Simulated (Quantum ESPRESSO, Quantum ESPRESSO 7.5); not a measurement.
**2H-CrTe2, 1 layer: parallel layout and speed**

Aim: which layout of ranks, pools and threads brings 2H-CrTe2, 1 layer to self-consistency fastest, and whether the result stays the same.

Program: Quantum ESPRESSO 7.5. Level of theory: plane-wave DFT, PBE, GBRV ultrasoft pseudopotentials. Results are calculated unless marked as measured.

### Step 1. The starting structure

The cell holds 3 atoms: 2 Te and 1 Cr. Its edges and angles: a = 3.690 Å, b = 3.690 Å, c = 20.155 Å, α = 90.0°, β = 90.0°, γ = 120.0°. It derives from CrTe2. Vacuum lies along c.

This sheet is a model structure: its symmetry is held, and its stability is not tested here.

This run has no spin polarisation, although Cr can carry a moment. A spin-polarised state was not tried and may lie lower.

### Step 2. SCF with pw.x: 4 ranks, 4 pools, 1 thread a rank

The first run is the reference of the series.

c0.in reads:

```
&control
  prefix = 'c0'
  outdir = './out'
  pseudo_dir = './pseudo'
  calculation = 'scf'
  tprnfor = .true.
/
&system
  ibrav = 0
  nat = 3
  ntyp = 2
  ecutwfc = 40
  ecutrho = 200
  occupations = 'smearing'
  smearing = 'fd'
  degauss = 0.004
  assume_isolated = 'esm'
  esm_bc = 'bc1'
/
&electrons
  conv_thr = 1e-07
  mixing_beta = 0.4
  electron_maxstep = 120
  mixing_mode = 'local-TF'
/
ATOMIC_SPECIES
  Te  127.6000  te_pbe_v1.uspp.F.UPF
  Cr  51.9961  cr_pbe_v1.5.uspp.F.UPF
CELL_PARAMETERS angstrom
  3.69000000000000 0.00000000000000 0.00000000000000
  -1.84500000000000 3.19563373996458 0.00000000000000
  0.00000000000000 0.00000000000000 20.15537699807804
ATOMIC_POSITIONS crystal
  Te  0.333333333333 0.666666666667 -0.078276308064
  Cr  0.000000000000 0.000000000000 0.000000000000
  Te  0.333333333333 0.666666666667 0.078276308064
K_POINTS automatic
  6 6 1 0 0 0
```

Run with:

```bash
OMP_NUM_THREADS=1 mpirun -n 4 pw.x -nk 4 -in c0.in > c0.out
```

The program printed:

```text
Program PWSCF v.7.5 starts
[citation notice left out]

     Parallel version (MPI & OpenMP), running on       4 processor cores
     Number of MPI processes:                 4
     Threads/MPI process:                     1

     MPI processes distributed on     1 nodes
[...]
Current dimensions of program PWSCF are:
     Max number of different atomic species (ntypx) = 10
     Max number of k-points (npk) =  40000
     Max angular momentum in pseudopotentials (lmaxx) =  4
     Message from routine setup:
     using ibrav=0 with symmetry is DISCOURAGED, use correct ibrav instead

     K-points division:     npool     =       4
     Subspace diagonalization in iterative solution of the eigenvalue problem:
     a serial algorithm will be used

     G-vector sticks info
     --------------------
     sticks:   dense  smooth     PW     G-vecs:    dense   smooth      PW
     Sum         673     535    163                76791    54663    9089

     Using Slab Decomposition

     bravais-lattice index     =            0
     lattice parameter (alat)  =       6.9731  a.u.
     unit-cell volume          =    1603.8764 (a.u.)^3
     number of atoms/cell      =            3
     number of atomic types    =            2
     number of electrons       =        26.00
     number of Kohn-Sham states=           17
     kinetic-energy cutoff     =      40.0000  Ry
     charge density cutoff     =     200.0000  Ry
     scf convergence threshold =      1.0E-07
     mixing beta               =       0.4000
     number of iterations used =            8  local-TF  mixing
     Exchange-correlation=  SLA  PW   PBX  PBC
                           (   1   4   3   4   0   0   0)

     Effective Screening Medium Method
     =================================
     Boundary Conditions: Vacuum-Slab-Vacuum
     total charge in unit cell        =   0.0000
     grid points for fit at edges     =        4

     celldm(1)=   6.973089  celldm(2)=   0.000000  celldm(3)=   0.000000
     celldm(4)=   0.000000  celldm(5)=   0.000000  celldm(6)=   0.000000

     crystal axes: (cart. coord. in units of alat)
               a(1) = (   1.000000   0.000000   0.000000 )
               a(2) = (  -0.500000   0.866025   0.000000 )
               a(3) = (   0.000000   0.000000   5.462162 )

     reciprocal axes: (cart. coord. in units 2 pi/alat)
               b(1) = (  1.000000  0.577350 -0.000000 )
               b(2) = (  0.000000  1.154701  0.000000 )
               b(3) = (  0.000000 -0.000000  0.183078 )

     PseudoPot. # 1 for Te read from file:
     ./pseudo/te_pbe_v1.uspp.F.UPF
     Pseudo is Ultrasoft + core correction, Zval =  6.0
     Generated by new atomic code, or converted to UPF format
     Using radial grid of  891 points,  5 beta functions with:
                l(1) =   0
                l(2) =   0
                l(3) =   1
                l(4) =   1
                l(5) =   2
     Q(r) pseudized with  6 coefficients,  rinner =    1.800   1.800   1.800
                                                       1.800   1.800

     PseudoPot. # 2 for Cr read from file:
     ./pseudo/cr_pbe_v1.5.uspp.F.UPF
     Pseudo is Ultrasoft + core correction, Zval = 14.0
     Generated by new atomic code, or converted to UPF format
     Using radial grid of  857 points,  6 beta functions with:
                l(1) =   0
                l(2) =   0
                l(3) =   1
                l(4) =   1
                l(5) =   2
                l(6) =   2
     Q(r) pseudized with  8 coefficients,  rinner =    0.950   0.950   0.950
                                                       0.950   0.950

     atomic species   valence    mass     pseudopotential
     Te                6.00   127.60000     Te( 1.00)
     Cr               14.00    51.99610     Cr( 1.00)

     12 Sym. Ops. (no inversion) found

   Cartesian axes

     site n.     atom                  positions (alat units)
         1        Te     tau(   1) = (  -0.0000000   0.5773503  -0.4275579  )
         2        Cr     tau(   2) = (   0.0000000   0.0000000   0.0000000  )
         3        Te     tau(   3) = (  -0.0000000   0.5773503   0.4275579  )

     number of k points=     7  Fermi-Dirac smearing, width (Ry)=  0.0040
                       cart. coord. in units 2pi/alat
        k(    1) = (   0.0000000   0.0000000   0.0000000), wk =   0.0555556
        k(    2) = (   0.0000000   0.1924501   0.0000000), wk =   0.3333333
        k(    3) = (   0.0000000   0.3849002   0.0000000), wk =   0.3333333
        k(    4) = (   0.0000000  -0.5773503   0.0000000), wk =   0.1666667
        k(    5) = (   0.1666667   0.2886751   0.0000000), wk =   0.3333333
        k(    6) = (   0.1666667   0.4811252   0.0000000), wk =   0.6666667
        k(    7) = (   0.3333333   0.5773503   0.0000000), wk =   0.1111111

     Dense  grid:    76791 G-vectors     FFT dimensions: (  32,  32, 180)

     Smooth grid:    54663 G-vectors     FFT dimensions: (  30,  30, 160)

     Estimated max dynamical RAM per process >     115.21 MB

     Estimated total dynamical RAM >     404.61 MB

     Initial potential from superposition of free atoms

     starting charge      24.9996, renormalised to      26.0000

     negative rho (up, down):  3.047E-03 0.000E+00
     Starting wfcs are   18 randomized atomic wfcs

     total cpu time spent up to now is        0.7 secs

     per-process dynamical memory:    52.6 Mb

     Self-consistent Calculation

     iteration #  1     ecut=    40.00 Ry     beta= 0.40
     Davidson diagonalization with overlap
     ethr =  1.00E-02,  avg # of iterations =  4.4

     negative rho (up, down):  2.952E-03 0.000E+00

     total cpu time spent up to now is        1.5 secs

     total energy              =    -228.31697617 Ry
     estimated scf accuracy    <       0.38240331 Ry

     iteration #  2     ecut=    40.00 Ry     beta= 0.40
[...]
negative rho (up, down):  2.794E-03 0.000E+00

[...]
total energy              =    -228.50148363 Ry
     estimated scf accuracy    <       0.33181911 Ry

     iteration #  3     ecut=    40.00 Ry     beta= 0.40
[...]
negative rho (up, down):  2.763E-03 0.000E+00

[...]
total energy              =    -228.49493013 Ry
     estimated scf accuracy    <       0.13204918 Ry

     iteration #  4     ecut=    40.00 Ry     beta= 0.40
[...]
negative rho (up, down):  2.619E-03 0.000E+00

[...]
total energy              =    -228.46781745 Ry
     estimated scf accuracy    <       0.15160445 Ry

     iteration #  5     ecut=    40.00 Ry     beta= 0.40
[...]
negative rho (up, down):  2.637E-03 0.000E+00

[...]
total energy              =    -228.49815944 Ry
     estimated scf accuracy    <       0.03341535 Ry

     iteration #  6     ecut=    40.00 Ry     beta= 0.40
[...]
negative rho (up, down):  2.649E-03 0.000E+00

[...]
total energy              =    -228.48166155 Ry
     estimated scf accuracy    <       0.08336455 Ry

     iteration #  7     ecut=    40.00 Ry     beta= 0.40
[...]
negative rho (up, down):  2.665E-03 0.000E+00

[...]
total energy              =    -228.47539737 Ry
     estimated scf accuracy    <       0.03220830 Ry

     iteration #  8     ecut=    40.00 Ry     beta= 0.40
[...]
negative rho (up, down):  2.647E-03 0.000E+00

[...]
total energy              =    -228.48660396 Ry
     estimated scf accuracy    <       0.00765140 Ry

     iteration #  9     ecut=    40.00 Ry     beta= 0.40
[...]
negative rho (up, down):  2.655E-03 0.000E+00

[...]
total energy              =    -228.49275912 Ry
     estimated scf accuracy    <       0.01811874 Ry

     iteration # 10     ecut=    40.00 Ry     beta= 0.40
[...]
negative rho (up, down):  2.661E-03 0.000E+00

[...]
total energy              =    -228.48825293 Ry
     estimated scf accuracy    <       0.03127231 Ry

     iteration # 11     ecut=    40.00 Ry     beta= 0.40
[...]
negative rho (up, down):  2.660E-03 0.000E+00

[...]
total energy              =    -228.48902016 Ry
     estimated scf accuracy    <       0.02038014 Ry

     iteration # 12     ecut=    40.00 Ry     beta= 0.40
[...]
negative rho (up, down):  2.660E-03 0.000E+00

[...]
total energy              =    -228.49009080 Ry
     estimated scf accuracy    <       0.02074221 Ry

     iteration # 13     ecut=    40.00 Ry     beta= 0.40
[...]
negative rho (up, down):  2.683E-03 0.000E+00

[...]
total energy              =    -228.47710001 Ry
     estimated scf accuracy    <       0.02228405 Ry

     iteration # 14     ecut=    40.00 Ry     beta= 0.40
[...]
negative rho (up, down):  2.662E-03 0.000E+00

[...]
total energy              =    -228.48549391 Ry
     estimated scf accuracy    <       0.00520200 Ry

[...]
iteration # 29     ecut=    40.00 Ry     beta= 0.40
[...]
negative rho (up, down):  2.946E-03 0.000E+00

[...]
total energy              =    -228.48406911 Ry
     estimated scf accuracy    <       0.00003479 Ry

     iteration # 30     ecut=    40.00 Ry     beta= 0.40
[...]
negative rho (up, down):  2.966E-03 0.000E+00

[...]
total energy              =    -228.48404698 Ry
     estimated scf accuracy    <       0.00004131 Ry

     iteration # 31     ecut=    40.00 Ry     beta= 0.40
[...]
negative rho (up, down):  2.924E-03 0.000E+00

[...]
total energy              =    -228.48406423 Ry
     estimated scf accuracy    <       0.00000063 Ry

     iteration # 32     ecut=    40.00 Ry     beta= 0.40
[...]
negative rho (up, down):  2.912E-03 0.000E+00

[...]
total energy              =    -228.48406346 Ry
     estimated scf accuracy    <       0.00000397 Ry

     iteration # 33     ecut=    40.00 Ry     beta= 0.40
[...]
negative rho (up, down):  2.902E-03 0.000E+00

[...]
total energy              =    -228.48406615 Ry
     estimated scf accuracy    <       0.00000214 Ry

     iteration # 34     ecut=    40.00 Ry     beta= 0.40
[...]
negative rho (up, down):  2.896E-03 0.000E+00

[...]
total energy              =    -228.48406565 Ry
     estimated scf accuracy    <       0.00000145 Ry

     iteration # 35     ecut=    40.00 Ry     beta= 0.40
[...]
negative rho (up, down):  2.897E-03 0.000E+00

[...]
total energy              =    -228.48406658 Ry
     estimated scf accuracy    <       0.00000027 Ry

     iteration # 36     ecut=    40.00 Ry     beta= 0.40
[...]
negative rho (up, down):  2.893E-03 0.000E+00

[...]
End of self-consistent calculation

          k = 0.0000 0.0000 0.0000 (  6719 PWs)   bands (ev):

   -76.5184 -47.9269 -47.9269 -47.7775 -17.7061 -16.2061  -9.6698  -6.8281
    -6.8281  -5.9318  -5.9318  -5.7466  -4.8942  -2.5260  -2.5260  -2.4895
    -2.4895

          k = 0.0000 0.1925 0.0000 (  6780 PWs)   bands (ev):

   -76.5182 -47.9309 -47.9279 -47.7767 -17.4134 -15.9627  -9.3795  -7.6056
    -6.7007  -6.6606  -6.2355  -5.4158  -5.0845  -3.6044  -3.4001  -3.1769
    -2.3968

          k = 0.0000 0.3849 0.0000 (  6852 PWs)   bands (ev):

   -76.5177 -47.9389 -47.9298 -47.7751 -16.6958 -15.3703  -9.4030  -8.6021
    -8.1196  -6.7415  -6.3992  -5.6686  -5.5538  -4.2059  -4.1327  -3.0379
    -2.2940

          k = 0.0000-0.5774 0.0000 (  6880 PWs)   bands (ev):

   -76.5175 -47.9429 -47.9307 -47.7743 -16.2235 -14.9880 -10.3036  -8.9800
    -8.2507  -6.9600  -6.2039  -5.7550  -5.5486  -4.5541  -4.4892  -2.4020
    -2.2675

          k = 0.1667 0.2887 0.0000 (  6861 PWs)   bands (ev):

   -76.5178 -47.9362 -47.9300 -47.7755 -16.9009 -15.5376  -9.0066  -8.5286
    -7.5193  -6.8838  -6.8425  -5.4292  -5.4229  -4.1759  -4.0050  -3.5665
    -2.4580

          k = 0.1667 0.4811 0.0000 (  6881 PWs)   bands (ev):

   -76.5175 -47.9410 -47.9326 -47.7743 -16.2482 -15.0008  -9.8226  -8.6545
    -8.2572  -7.4175  -7.2814  -5.7400  -5.4409  -4.6175  -4.1827  -3.1912
    -2.3629

[...]
the Fermi energy is    -4.8961 ev

!    total energy              =    -228.48406790 Ry
     estimated scf accuracy    <       0.00000008 Ry
     smearing contrib. (-TS)   =      -0.00073011 Ry
     internal energy E=F+TS    =    -228.48333780 Ry

     The total energy is F=E-TS. E is the sum of the following terms:
     one-electron contribution =     415.25592471 Ry
     hartree contribution      =    -211.19592957 Ry
     xc contribution           =     -51.31145254 Ry
     ewald contribution        =    -381.23188039 Ry

     convergence has been achieved in  36 iterations

     negative rho (up, down):  2.893E-03 0.000E+00

     Forces acting on atoms (cartesian axes, Ry/au):

     atom    1 type  1   force =     0.00000000    0.00000000   -0.03992538
     atom    2 type  2   force =    -0.00000000   -0.00000000    0.00000000
     atom    3 type  1   force =     0.00000000    0.00000000    0.03992538

     Total force =     0.056463     Total SCF correction =     0.000669

[...]
=------------------------------------------------------------------------------=
   JOB DONE.
=------------------------------------------------------------------------------=
[...]
```

The job ended after 32 s (4 MPI ranks of Arm Neoverse V2, shared host; peak memory 0.66 GiB).

Read from the output:

```
free energy                                                    : -3108.6841 eV
energy at zero smearing                                        : -3108.6791 eV
Fermi energy                                                   : -4.896 eV
valence top, on the run's zero                                 : -4.894 eV
conduction bottom, on the run's zero                           : -4.852 eV
gap by band count                                              : 0.04187 eV
vacuum line at the lower end of the cell, over the Fermi level : 4.896 eV
vacuum line at the upper end of the cell, over the Fermi level : 4.896 eV
```

Electrostatic potential energy of an electron; zero at the Fermi level. Potential energy, planar mean against z:

z (Å), potential energy, planar mean (eV) and a bar from the least value:
```
      -10        4.9 #####################
       -9        4.9 #####################
       -8        4.9 #####################
       -7        4.9 #####################
       -6        4.9 #####################
       -5        4.9 #####################
       -4        4.8 #####################
       -3        3.7 ###################
       -2       12.5 ##############################
       -1        5.5 ######################
        0      -12.6 
        1        5.5 ######################
        2       12.5 ##############################
        3        3.7 ###################
        4        4.8 #####################
        5        4.9 #####################
        6        4.9 #####################
        7        4.9 #####################
        8        4.9 #####################
        9        4.9 #####################
```

The program's own clock; routines nest. Time by routine:

| routine | wall time (s) | calls |
| --- | --- | --- |
| PWSCF | 31.55 | 1 |
| electrons | 30.65 | 1 |
| c_bands | 11.13 | 36 |
| mix_rho | 10.41 | 36 |
| cegterg | 9.97 | 72 |
| h_psi | 7.8 | 436 |
| fftw | 7.18 | 8722 |
| vloc_psi | 6.83 | 436 |
| ffts | 6.13 | 4370 |
| sum_band | 4.36 | 36 |
| newd | 2.68 | 37 |
| v_of_rho | 2.02 | 37 |
| fft | 0.85 | 490 |
| calbec | 0.62 | 516 |

The vacuum levels are read from the outermost 0.7 Å of the cell on either side.

The run needed 36 iterations to bring the estimated error under 1e-07 Ry; the largest force on any atom, held or free, is 1.03 eV/Å.

Inside the slab this potential holds the local part of the pseudopotentials, which can be repulsive at the nuclei; only its value in the vacuum has a meaning of its own.

### Step 3. SCF with pw.x: 4 ranks, 2 pools, 1 thread a rank

c1.in is the input of step 2 with these lines changed:

```diff
@@ -1,3 +1,3 @@
 &control
-  prefix = 'c0'
+  prefix = 'c1'
   outdir = './out'
```

Run with:

```bash
OMP_NUM_THREADS=1 mpirun -n 4 pw.x -nk 2 -in c1.in > c1.out
```

The program printed:

```text
[banner, memory and clock lines left out]
Program PWSCF v.7.5 starts
[...]
Message from routine setup:
[...]
number of electrons       =        26.00
     number of Kohn-Sham states=           17
     kinetic-energy cutoff     =      40.0000  Ry
     charge density cutoff     =     200.0000  Ry
[...]
number of k points=     7  Fermi-Dirac smearing, width (Ry)=  0.0040
[...]
Dense  grid:    76791 G-vectors     FFT dimensions: (  32,  32, 180)
[...]
negative rho (up, down):  3.047E-03 0.000E+00
     Starting wfcs are   18 randomized atomic wfcs
[...]
negative rho (up, down):  2.954E-03 0.000E+00
[...]
estimated scf accuracy    <       0.37731950 Ry
[...]
negative rho (up, down):  2.781E-03 0.000E+00
[...]
estimated scf accuracy    <       0.33439491 Ry
[...]
negative rho (up, down):  2.744E-03 0.000E+00
[...]
estimated scf accuracy    <       0.13400498 Ry
[...]
negative rho (up, down):  2.606E-03 0.000E+00
[...]
estimated scf accuracy    <       0.13596448 Ry
[...]
negative rho (up, down):  2.608E-03 0.000E+00
[...]
estimated scf accuracy    <       0.02868068 Ry
[...]
negative rho (up, down):  2.607E-03 0.000E+00
[...]
estimated scf accuracy    <       0.03633340 Ry
[...]
negative rho (up, down):  2.606E-03 0.000E+00
[...]
estimated scf accuracy    <       0.03129972 Ry
[...]
negative rho (up, down):  2.615E-03 0.000E+00
[...]
estimated scf accuracy    <       0.01782844 Ry
[...]
negative rho (up, down):  2.633E-03 0.000E+00
[...]
estimated scf accuracy    <       0.01091588 Ry
[...]
negative rho (up, down):  2.682E-03 0.000E+00
[...]
estimated scf accuracy    <       0.01224467 Ry
[...]
negative rho (up, down):  2.750E-03 0.000E+00
[...]
estimated scf accuracy    <       0.06021732 Ry
[...]
negative rho (up, down):  2.811E-03 0.000E+00
[...]
estimated scf accuracy    <       0.08945252 Ry
[...]
negative rho (up, down):  2.659E-03 0.000E+00
[...]
estimated scf accuracy    <       0.00055931 Ry
[...]
negative rho (up, down):  2.647E-03 0.000E+00
[...]
estimated scf accuracy    <       0.00372059 Ry
[...]
negative rho (up, down):  3.131E-03 0.000E+00
[...]
estimated scf accuracy    <       0.00187630 Ry
[...]
negative rho (up, down):  3.179E-03 0.000E+00
[...]
estimated scf accuracy    <       0.00096037 Ry
[...]
negative rho (up, down):  2.918E-03 0.000E+00
[...]
estimated scf accuracy    <       0.00093372 Ry
[...]
negative rho (up, down):  2.914E-03 0.000E+00
[...]
estimated scf accuracy    <       0.00003254 Ry
[...]
negative rho (up, down):  2.895E-03 0.000E+00
[...]
estimated scf accuracy    <       0.00002988 Ry
[...]
negative rho (up, down):  2.872E-03 0.000E+00
[...]
estimated scf accuracy    <       0.00000490 Ry
[...]
negative rho (up, down):  2.880E-03 0.000E+00
[...]
estimated scf accuracy    <       0.00000037 Ry
[...]
negative rho (up, down):  2.882E-03 0.000E+00
[...]
estimated scf accuracy    <       0.00000015 Ry
[...]
negative rho (up, down):  2.893E-03 0.000E+00
[...]
the Fermi energy is    -4.8965 ev
!    total energy              =    -228.48406792 Ry
     estimated scf accuracy    <       0.00000006 Ry
     smearing contrib. (-TS)   =      -0.00073010 Ry
     internal energy E=F+TS    =    -228.48333782 Ry
[...]
one-electron contribution =     415.25901883 Ry
     hartree contribution      =    -211.19909314 Ry
     xc contribution           =     -51.31138311 Ry
     ewald contribution        =    -381.23188039 Ry
     convergence has been achieved in  23 iterations
     negative rho (up, down):  2.893E-03 0.000E+00
[...]
Total force =     0.056616     Total SCF correction =     0.000438
[...]
```

The job ended after 18 s (4 MPI ranks; peak memory 0.45 GiB; 70 s of CPU time).

Read from the output:

* valence top, on the run's zero: -4.895 eV
* conduction bottom, on the run's zero: -4.853 eV
* gap by band count: 0.04186 eV

The program's own clock; routines nest. Time by routine:

| routine | wall time (s) | calls |
| --- | --- | --- |
| PWSCF | 16.99 | 1 |
| electrons | 16.32 | 1 |
| c_bands | 8.16 | 23 |
| cegterg | 7.67 | 92 |
| h_psi | 6.17 | 545 |
| fftw | 5.84 | 11730 |
| vloc_psi | 5.51 | 545 |
| mix_rho | 3.17 | 23 |
| sum_band | 2.78 | 23 |
| ffts | 1.85 | 2721 |
| newd | 1.65 | 24 |
| v_of_rho | 0.62 | 24 |
| calbec | 0.43 | 653 |
| init_run | 0.4 | 1 |

Counted from each run's own zero (the Fermi level), the vacuum level differs from the first run's by +0 meV.

[end of part 1 of 3]

[Logs are printed without paths, hosts, clocks, repeated set-up lines and the standing remarks that a program may print on its own settings, such as how far it seeks lower states.]

[Hosts, paths, dates, database ids (printed as entryN), source tags and the programs' standing remarks are cut or masked in the printed files.]

[Maps of the electrostatic potential energy from the unnamed code leave out the sawtooth potential of an applied field or a dipole correction, so their vacuum need not be flat; planar profiles and work functions include it.]
